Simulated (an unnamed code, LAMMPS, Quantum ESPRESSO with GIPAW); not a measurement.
# P6Ca3O18: predicting 43Ca parameters site by site

The model is a phosphate glass of 27 atoms, P6Ca3O18, relaxed by DFT.

```
P Ca O
1.0
     7.18096    0.00000    0.00000
     0.00000    7.18096    0.00000
     0.00000    0.00000    7.18096
P Ca O
6 3 18
Direct
  0.57262 0.41233 0.64881
  0.63344 0.87926 0.12917
  0.98539 0.35392 0.64732
  0.05925 0.34108 0.07568
  0.66321 0.80947 0.53996
  0.06406 0.75528 0.56485
  0.32161 0.10168 0.39054
  0.54789 0.44743 0.12910
  0.13763 0.80825 0.04764
  0.99319 0.54429 0.53348
  0.48563 0.37575 0.46183
  0.14097 0.14681 0.10333
  0.86861 0.86564 0.59398
  0.53045 0.95894 0.58560
  0.47503 0.36567 0.82423
  0.14902 0.82211 0.38644
  0.47777 0.75885 0.04921
  0.17164 0.76691 0.73989
  0.82043 0.86419 0.03895
  0.19701 0.48977 0.14049
  0.63346 0.62771 0.66024
  0.85784 0.36925 0.12500
  0.66601 0.74361 0.33321
  0.05901 0.39179 0.84323
  0.08339 0.20423 0.54760
  0.77205 0.30791 0.65385
  0.56858 0.06825 0.19499
```

Atoms are numbered through the whole cell, in this order.

```csv
atom,surroundings,mean bond (Å)
Ca7,Ca[6],2.319
Ca8,Ca[7],2.499
Ca9,Ca[6],2.391
```

**Question.** What NMR parameters does DFT with PBEsol give for these sites (GIPAW shieldings, PAW field gradients)?

σ_iso holds no macroscopic shape term. C_Q is for 43Ca.

```csv
atom,σ_iso (ppm),span (ppm),C_Q (MHz),η_Q
Ca7,1033,63,4.45,0.27
Ca8,1128,68,3.00,0.99
Ca9,1122,71,-2.97,0.44
```

A cell this small, quenched at 20 K/ps, samples local units but gives no reliable shares of them. Strain and the lack of motion tend to raise the couplings of tetrahedral and modifier sites above measured ones. The cell's shape was held, which leaves principal stresses that differ by up to 4.9 GPa. The response used a single k-point, (¼, ¼, ¼). In tests on three oxide cells of about 25 atoms that left errors of 1 to 3.5 ppm on Si and Al, under 1 ppm on B, Li and H and 5 to 12 ppm on O (r.m.s., against a shifted 2×2×2 mesh); other nuclei were not tested. Spans missed by up to 10 ppm on Si and Al and by tens of ppm on O, so none are given for anions.

Simulated data, not a measurement (program: the unnamed code and Quantum ESPRESSO with GIPAW).

Measured cost of this study's runs, whether or not they are used above (PBEsol, CaP2O6, 27 atoms, k-mesh 1×1×1, cutoff 50 Ry), all on 4 MPI ranks of Intel Xeon 6975P-C (Granite Rapids), shared host:

| program | run | wall time |
| --- | --- | --- |
| Quantum ESPRESSO's pw.x | SCF | 94 s |
| Quantum ESPRESSO's gipaw.x | NMR shieldings | 4.5 min |

Each time is that of one step. Some steps read the files of earlier runs, which need not all be listed here.

[Logs are printed without paths, hosts, clocks, repeated set-up lines and the standing remarks that a program may print on its own settings, such as how far it seeks lower states.]

[Hosts, paths, dates, database ids (printed as entryN), source tags and the programs' standing remarks are cut or masked in the printed files.]

[Where a shifted k mesh is named, it is that of the shielding runs; field gradients and relaxations by the unnamed code can have run on the unshifted mesh.]

[This study's Quantum ESPRESSO runs used a patched development version (8.0dev).]
